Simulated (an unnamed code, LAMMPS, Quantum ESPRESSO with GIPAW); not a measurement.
# Si5Ba5O15: from melt to NMR spectrum, part 2 of 3

LAMMPS, the unnamed code and Quantum ESPRESSO with GIPAW; PBE.

So far: Making the glass; Relaxation by DFT.

**3. Field gradients**

Quadrupolar couplings follow from the ground-state density, with its shape near the nuclei restored by PAW, so they come from a single point.

This step: DFT, PBE, plane waves, PAW, scalar-relativistic, field gradients; PAW set soft_1, on the relaxed atoms.

input.yaml reads:

```yaml
crystal:
  lattice:
    - [7.53649269, -0.18003283, -0.05205315]
    - [-0.18003283, 7.63619158, -0.34823595]
    - [-0.05205315, -0.34823595, 7.27774946]
  atoms:
    - { symbol: Si, position: [0.46873537, 0.08613288, 0.27096243] }
    - { symbol: Si, position: [0.01434859, 0.6132703, 0.54784195] }
[... 17 atom lines left out ...]
    - { symbol: O, position: [0.0326491, 0.53224475, 0.75707775] }
    - { symbol: O, position: [0.8757149, 0.83680002, 0.03106892] }
    - { symbol: O, position: [0.57256936, 0.2563195, 0.17203599] }
    - { symbol: O, position: [0.80124162, 0.59670674, 0.5022395] }
    - { symbol: O, position: [0.61347143, 0.59488626, 0.13138066] }
    - { symbol: O, position: [0.71858261, 0.36397655, 0.85128228] }
  symmetry: { detect: false }
kpoints:
  mp_grid: { grid: [2, 2, 2] }
scf:
  occupations: { method: fixed }
hamiltonian:
  xc: pbe
  pseudopotentials: { kind: paw, frozen_core: stored, paw: { folder: soft_1 } }
output:
  forces: true
  stress: true
  efg: { quadrupole_moments_barn: { Ba: 0.236, O: -0.02558 } }
  write_density: true
  write_potential: true
  elf: true
  volumetric_format: npy
```

Command:

```bash
$ dft run input.yaml --threads 4 --pin off --max-ram 14336MiB --backend cpu --events-out ev --progress --plain --runs-dir out
```

What it wrote:

```text
[... set-up, SCF cycles and energies left out ...]
--- PAW observables at the nuclei: V_zz in 10²¹ V/m², potentials from the cell's mean, atoms counted from 1 ---
  atom   1  Si V_zz =    -3.624695   η = 0.8076   by run symmetry: not_imposed
            electrostatic potential = -1358.379817 V   contact ρ = none
  atom   2  Si V_zz =    +3.360897   η = 0.2518   by run symmetry: not_imposed
            electrostatic potential = -1359.521192 V   contact ρ = none
  atom   3  Si V_zz =    -3.704000   η = 0.5371   by run symmetry: not_imposed
            electrostatic potential = -1358.641584 V   contact ρ = none
  atom   4  Si V_zz =    -2.596938   η = 0.1783   by run symmetry: not_imposed
            electrostatic potential = -1358.090958 V   contact ρ = none
  atom   5  Si V_zz =    -2.780366   η = 0.5805   by run symmetry: not_imposed
            electrostatic potential = -1358.922309 V   contact ρ = none
  atom   6  Ba V_zz =   -13.513206   η = 0.6809   by run symmetry: not_imposed   C_q = -77.1125 MHz
            electrostatic potential = -9622.977688 V   contact ρ = none
  atom   7  Ba V_zz =   +10.045690   η = 0.5067   by run symmetry: not_imposed   C_q = +57.3253 MHz
            electrostatic potential = -9623.061913 V   contact ρ = none
  atom   8  Ba V_zz =   -12.968380   η = 0.4855   by run symmetry: not_imposed   C_q = -74.0035 MHz
            electrostatic potential = -9622.674806 V   contact ρ = none
  atom   9  Ba V_zz =    +7.823238   η = 0.7755   by run symmetry: not_imposed   C_q = +44.6430 MHz
            electrostatic potential = -9622.790768 V   contact ρ = none
  atom  10  Ba V_zz =   -16.297816   η = 0.4192   by run symmetry: not_imposed   C_q = -93.0027 MHz
            electrostatic potential = -9622.934936 V   contact ρ = none
  atom  11  O  V_zz =    +3.761414   η = 0.2403   by run symmetry: not_imposed   C_q = -2.3265 MHz
            electrostatic potential = -623.938214 V   contact ρ = none
  atom  12  O  V_zz =    +4.830959   η = 0.2175   by run symmetry: not_imposed   C_q = -2.9881 MHz
            electrostatic potential = -623.227396 V   contact ρ = none
  atom  13  O  V_zz =    +4.861740   η = 0.1597   by run symmetry: not_imposed   C_q = -3.0071 MHz
            electrostatic potential = -623.670128 V   contact ρ = none
  atom  14  O  V_zz =    +4.346243   η = 0.3693   by run symmetry: not_imposed   C_q = -2.6882 MHz
            electrostatic potential = -623.575595 V   contact ρ = none
  atom  15  O  V_zz =    +5.192730   η = 0.1234   by run symmetry: not_imposed   C_q = -3.2118 MHz
            electrostatic potential = -623.357880 V   contact ρ = none
  atom  16  O  V_zz =    +5.085928   η = 0.2256   by run symmetry: not_imposed   C_q = -3.1458 MHz
            electrostatic potential = -623.415681 V   contact ρ = none
  atom  17  O  V_zz =    +7.128423   η = 0.5729   by run symmetry: not_imposed   C_q = -4.4091 MHz
            electrostatic potential = -622.143289 V   contact ρ = none
  atom  18  O  V_zz =    +3.877872   η = 0.7302   by run symmetry: not_imposed   C_q = -2.3985 MHz
            electrostatic potential = -623.760337 V   contact ρ = none
  atom  19  O  V_zz =    +4.184694   η = 0.2685   by run symmetry: not_imposed   C_q = -2.5883 MHz
            electrostatic potential = -623.420805 V   contact ρ = none
  atom  20  O  V_zz =    +7.483500   η = 0.6654   by run symmetry: not_imposed   C_q = -4.6287 MHz
            electrostatic potential = -622.697425 V   contact ρ = none
  atom  21  O  V_zz =    +4.781707   η = 0.3524   by run symmetry: not_imposed   C_q = -2.9576 MHz
            electrostatic potential = -623.687178 V   contact ρ = none
  atom  22  O  V_zz =    +9.610220   η = 0.0622   by run symmetry: not_imposed   C_q = -5.9441 MHz
            electrostatic potential = -621.877434 V   contact ρ = none
  atom  23  O  V_zz =    +4.702452   η = 0.3692   by run symmetry: not_imposed   C_q = -2.9086 MHz
            electrostatic potential = -624.064248 V   contact ρ = none
  atom  24  O  V_zz =    +8.617951   η = 0.4428   by run symmetry: not_imposed   C_q = -5.3304 MHz
            electrostatic potential = -622.259950 V   contact ρ = none
  atom  25  O  V_zz =    +8.583719   η = 0.1036   by run symmetry: not_imposed   C_q = -5.3092 MHz
            electrostatic potential = -622.109628 V   contact ρ = none
--- Band table (eV; the first three rows and the last of 8) ---
[...]
```

The job ended after 13 s (4 threads of Arm Neoverse V1, shared host; peak memory 1.3 GiB; 50 s of CPU time).

The largest coupling is 93.0 MHz, on Ba10 (Ba[7]).

Electrostatic potential energy in the bc plane at fractional x = 0.014, with atoms of Si and Ba and O within 0.2 Å of it. With pseudopotentials it is smooth inside the atoms' cores, unlike the true potential.

Values in eV, 11 rows by 16 columns, each cell a mean:
```
 10  10  11   7 -16 -22  -3   6   8   8   8   9  11  11  11  11
  9   9   9   7  -5 -21 -18  -3  -7   0  10  11  11  11  11  10
  9   9   8   2  -4 -17 -12 -17 -34 -24   5  10  11  11  11   9
 10  10 -11 -23  -4   6   7   1 -13 -15  -8   2   6   5   9  10
 11  10   1  -3   8  11  10   6 -14 -19 -18 -16 -10 -16   4  11
  9   7   5   6   8  10  10   6 -10 -22 -22  -7   5   6  11  11
  3 -10 -23 -21  -6   6  10  10   7   3   3   7  10  11  11   9
 -6 -32 -36 -36 -22   3   9  11  11  10   9   9  10  10   9   7
 -3 -25 -34 -30 -10   6  10  11   9   7   5   6   8  10  10   7
  6   1  -2   1   3   3  10  10   7   2   0   3   7  10  11  10
 10   9  10   5 -24 -30  -6   9   7   2   1   4   8  10  11  11
```
Columns run along b (7.6 Å; values clipped at the 3rd and 97th percentile), rows up along c (7.3 Å). Atoms in or near the plane, at fractional coordinates: Si at (0.61, 0.55), Ba at (0.16, 0.29), O at (0.31, 0.01), O at (0.53, 0.76).

Valence density in the bc plane at fractional x = 0.014, with atoms of Si and Ba and O within 0.2 Å of it. It is the smooth field of the valence electrons, not physical close to the nuclei.

Ten steps, logarithmic in the rise over the least value, from '0' (0.0 e/Å³) to '9' (7.1 e/Å³), each cell a mean:
```
000247986321111112210
000135664322211001100
000123443455531000000
001233334578752000000
012444434699852111100
124676434689752222211
125787422456543345431
125776421234433567642
113554211123224577642
012332101233323556531
012332111244333333310
135554212344322111100
356666422333211000001
466556421222110000001
466556421111100000001
356665310000111100001
245554322101232211111
123334554212333222211
001246886312333223221
000258996421222223221
```
Columns run along b (7.6 Å), rows up along c (7.3 Å). Atoms in or near the plane, at fractional coordinates: Si at (0.61, 0.55), Ba at (0.16, 0.29), O at (0.31, 0.01), O at (0.53, 0.76).

**4. The SCF step for GIPAW**

The magnetic response is built on the occupied wave functions of its own program, converged tightly since errors pass straight into the currents.

A patched development version of Quantum ESPRESSO. The PAW files were made with ld1.x from the pslibrary 1.0.0 recipes, with GIPAW reconstruction switched on.

scf.in reads:

```
&control
  calculation = 'scf'
  prefix = 'x'
  outdir = './tmp/'
  pseudo_dir = './'
/
&system
  ibrav = 0
  nat = 25
  ntyp = 3
  ecutwfc = 50
  ecutrho = 330
  nbnd = 80
  nosym = .true.
/
&electrons
  conv_thr = 1.0d-09
  mixing_beta = 0.7
  electron_maxstep = 100
/
ATOMIC_SPECIES
  Si 28.085 Si.pbe-n-kjpaw_psl.1.0.0-gipaw.UPF
  Ba 137.327 Ba.pbe-spn-kjpaw_psl.1.0.0-gipaw.UPF
  O 15.999 O.pbe-n-kjpaw_psl.1.0.0-gipaw.UPF
CELL_PARAMETERS angstrom
  7.53649269 -0.18003283 -0.05205315
  -0.18003283 7.63619158 -0.34823595
  -0.05205315 -0.34823595 7.27774946
ATOMIC_POSITIONS crystal
  Si 0.46873537 0.08613288 0.27096243
  Si 0.01434859 0.61327030 0.54784195
  Si 0.66709284 0.79576525 0.06367679
  Si 0.56997698 0.40158280 1.01474207
  Si 0.93600058 0.34646242 0.81524762
  Ba 0.25693739 0.06034453 0.79970376
  Ba 0.74535400 0.92006192 0.63725900
  Ba 0.48357426 0.48010107 0.56335336
  Ba 0.17178274 0.64841384 0.09130936
  Ba 0.99034673 0.15897693 0.28645655
  O 0.08135037 0.82056548 0.57928231
  O 0.45731291 0.14335683 0.49097397
  O 0.14302664 0.50064814 0.40454095
  O 0.38666151 0.39729174 0.90062712
  O 0.28398094 1.02164984 0.16640058
  O 0.53459773 0.82431921 0.89020266
  O 0.61612488 0.92844612 0.25401400
  O 0.02798267 0.31076503 0.00712799
  O 0.95949684 0.19131485 0.65200042
  O 0.03264910 0.53224475 0.75707775
  O 0.87571490 0.83680002 0.03106892
  O 0.57256936 0.25631950 0.17203599
  O 0.80124162 0.59670674 0.50223950
  O 0.61347143 0.59488626 0.13138066
  O 0.71858261 0.36397655 0.85128228
K_POINTS automatic
  2 2 2 1 1 1
```

Command:

```bash
$ mpirun -np 4 pw.x -nk 2 -in scf.in > scf.out
```

What it wrote:

```text
[...]
as large as its charge; the limit is 4.5
     Functions over the limit replaced by smooth ones with the moment of the charge, as mend_augmentation asks: 4
     This moves results (see INPUT_PW). Waves and levels in the save fit builds from 8.0dev_s219 on

     bravais-lattice index     =            0
     lattice parameter (alat)  =      14.2463  a.u.
     unit-cell volume          =    2818.4971 (a.u.)^3
     number of atoms/cell      =           25
     number of atomic types    =            3
     number of electrons       =       160.00
     number of Kohn-Sham states=           80
     kinetic-energy cutoff     =      50.0000  Ry
     charge density cutoff     =     330.0000  Ry
     scf convergence threshold =      1.0E-09
     mixing beta               =       0.7000
     number of iterations used =            8  plain     mixing
     Exchange-correlation= SLA-PW-PBX-PBC
                           (   1   4   3   4   0   0   0)
[...]
Si                4.00    28.08500     Si( 1.00)
     Ba               10.00   137.32700     Ba( 1.00)
     O                 6.00    15.99900     O ( 1.00)

     No symmetry found
[...]
number of k points=     4
[...]
Dense  grid:   285227 G-vectors     FFT dimensions: (  90,  90,  80)

     Smooth grid:   134601 G-vectors     FFT dimensions: (  72,  72,  64)

     Check: negative core charge=   -0.000003

     Initial potential from superposition of free atoms

     starting charge     159.9122, renormalised to     160.0000
     Starting wfcs are  105 randomized atomic wfcs

     Self-consistent Calculation

     iteration #  1     ecut=    50.00 Ry     beta= 0.70
     Davidson diagonalization with overlap
     ethr =  1.00E-02,  avg # of iterations =  2.0

     total energy              =   -3036.14985712 Ry
     estimated scf accuracy    <       9.34532801 Ry

     iteration #  2     ecut=    50.00 Ry     beta= 0.70
     Davidson diagonalization with overlap
     ethr =  5.84E-03,  avg # of iterations =  6.0

     total energy              =   -3040.66847680 Ry
     estimated scf accuracy    <      12.66784264 Ry

     iteration #  3     ecut=    50.00 Ry     beta= 0.70
     Davidson diagonalization with overlap
     ethr =  5.84E-03,  avg # of iterations =  2.0

     total energy              =   -3039.91846425 Ry
     estimated scf accuracy    <       3.15620049 Ry

     iteration #  4     ecut=    50.00 Ry     beta= 0.70
     Davidson diagonalization with overlap
     ethr =  1.97E-03,  avg # of iterations =  7.5

     total energy              =   -3042.44203513 Ry
     estimated scf accuracy    <       2.90107295 Ry

     iteration #  5     ecut=    50.00 Ry     beta= 0.70
     Davidson diagonalization with overlap
     ethr =  1.81E-03,  avg # of iterations =  1.0

     total energy              =   -3041.99240650 Ry
     estimated scf accuracy    <       1.12204219 Ry

     iteration #  6     ecut=    50.00 Ry     beta= 0.70
     Davidson diagonalization with overlap
     ethr =  7.01E-04,  avg # of iterations =  4.2

     total energy              =   -3042.67372038 Ry
     estimated scf accuracy    <       0.31052917 Ry

[...]
total energy              =   -3042.62163205 Ry
[...]
iteration # 27     ecut=    50.00 Ry     beta= 0.70
     Davidson diagonalization with overlap
     ethr =  5.00E-12,  avg # of iterations =  3.8

     total energy              =   -3042.62163205 Ry
     estimated scf accuracy    <          8.3E-09 Ry

     iteration # 28     ecut=    50.00 Ry     beta= 0.70
     Davidson diagonalization with overlap
     ethr =  5.00E-12,  avg # of iterations =  2.0

     total energy              =   -3042.62163204 Ry
     estimated scf accuracy    <          5.6E-09 Ry

     iteration # 29     ecut=    50.00 Ry     beta= 0.70
     Davidson diagonalization with overlap
     ethr =  3.53E-12,  avg # of iterations =  4.0

     End of self-consistent calculation
     [one-electron energies left out]

!    total energy              =   -3042.62163204 Ry
     total all-electron energy =    -86517.519156 Ry
     estimated scf accuracy    <          5.0E-10 Ry

     The total energy is the sum of the following terms:
     one-electron contribution =    -249.00116722 Ry
     hartree contribution      =     222.29868885 Ry
     xc contribution           =    -246.67487675 Ry
     ewald contribution        =    -572.96098574 Ry
     one-center paw contrib.   =   -2196.28329118 Ry

     convergence has been achieved in  29 iterations
[...]
JOB DONE.
```

(Continued in part 3 of 3.)

[Banner, clock, file and message-heading lines were taken out of the pw.x and gipaw.x logs.]

[Logs are printed without paths, hosts, clocks, repeated set-up lines and the standing remarks that a program may print on its own settings, such as how far it seeks lower states.]

[Hosts, paths, dates, database ids (printed as entryN), source tags and the programs' standing remarks are cut or masked in the printed files.]

[Where a shifted k mesh is named, it is that of the shielding runs; field gradients and relaxations by the unnamed code can have run on the unshifted mesh.]

[This study's Quantum ESPRESSO runs used a patched development version (8.0dev).]
